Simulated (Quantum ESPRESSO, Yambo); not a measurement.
PbO2 (1T monolayer), treated twice.

The cell holds 3 atoms: 1 Pb and 2 O. Its edges and angles: a = 3.418 Å, b = 3.418 Å, c = 14.000 Å, α = 90.0°, β = 90.0°, γ = 120.0°. Vacuum lies along c.

```
Pb O
1.0
     3.41777    0.00000    0.00000
    -1.70889    2.95988    0.00000
     0.00000    0.00000   14.00000
Pb O
1 2
Direct
  0.00000 0.00000 0.50000
  0.33333 0.66667 0.57616
  0.66667 0.33333 0.42384
```

The structure was relaxed with PBE. The runs that relaxed it are not among those shown. Spin-orbit coupling is left out unless a run names it.

The first (Yambo, G0W0 on PBE, norm-conserving files, 9×9×1 mesh, 65 bands, screening to 88.4 eV, Godby-Needs plasmon pole) moved the gap on the mesh from 1.24 eV to 2.62 eV.

**Question.** What gap does the second give (Yambo, G0W0 on PBE, norm-conserving files, 9×9×1 mesh, 126 bands, screening to 108.8 eV, Godby-Needs plasmon pole)?

2.59 eV, that is −0.03 eV from the first. More bands and a higher cutoff deepen the correlation part, unequally for the two edges.

In the G0W0 run levels were corrected at 2 k points alone, so a gap called «on the mesh» is the least over those, and an edge elsewhere would be missed.

Where an edge is built on 6p states of lead, bismuth or thallium, scalar-relativistic gaps usually stand too wide, by a few tenths to over one eV.

Measured cost of this study's runs, whether or not they are used above (PBE, PbO2, 3 atoms, cutoff 72 Ry), all on 4 MPI ranks of Arm Neoverse V2, shared host:

| program | run | k-mesh | bands | wall time |
| --- | --- | --- | --- | --- |
| Quantum ESPRESSO's pw.x | SCF | 12×12×1 | – | 13 s |
| Quantum ESPRESSO's pw.x | states at fixed density | 9×9×1 | 126 | 29 s |

Each time is that of one step. Some steps read the files of earlier runs, which need not all be listed here.

[Paths, hosts, dates, memory and timing lines, banners, echoed tables and standing remarks are left out of the program output.]

[Logs are printed without paths, hosts, clocks, repeated set-up lines and the standing remarks that a program may print on its own settings, such as how far it seeks lower states.]

[Runs of the session that timed out or met a known fault of the program may be left out.]

[Hosts, paths, dates, database ids (printed as entryN), source tags and the programs' standing remarks are cut or masked in the printed files.]

[This study's Quantum ESPRESSO runs used version 7.5.]
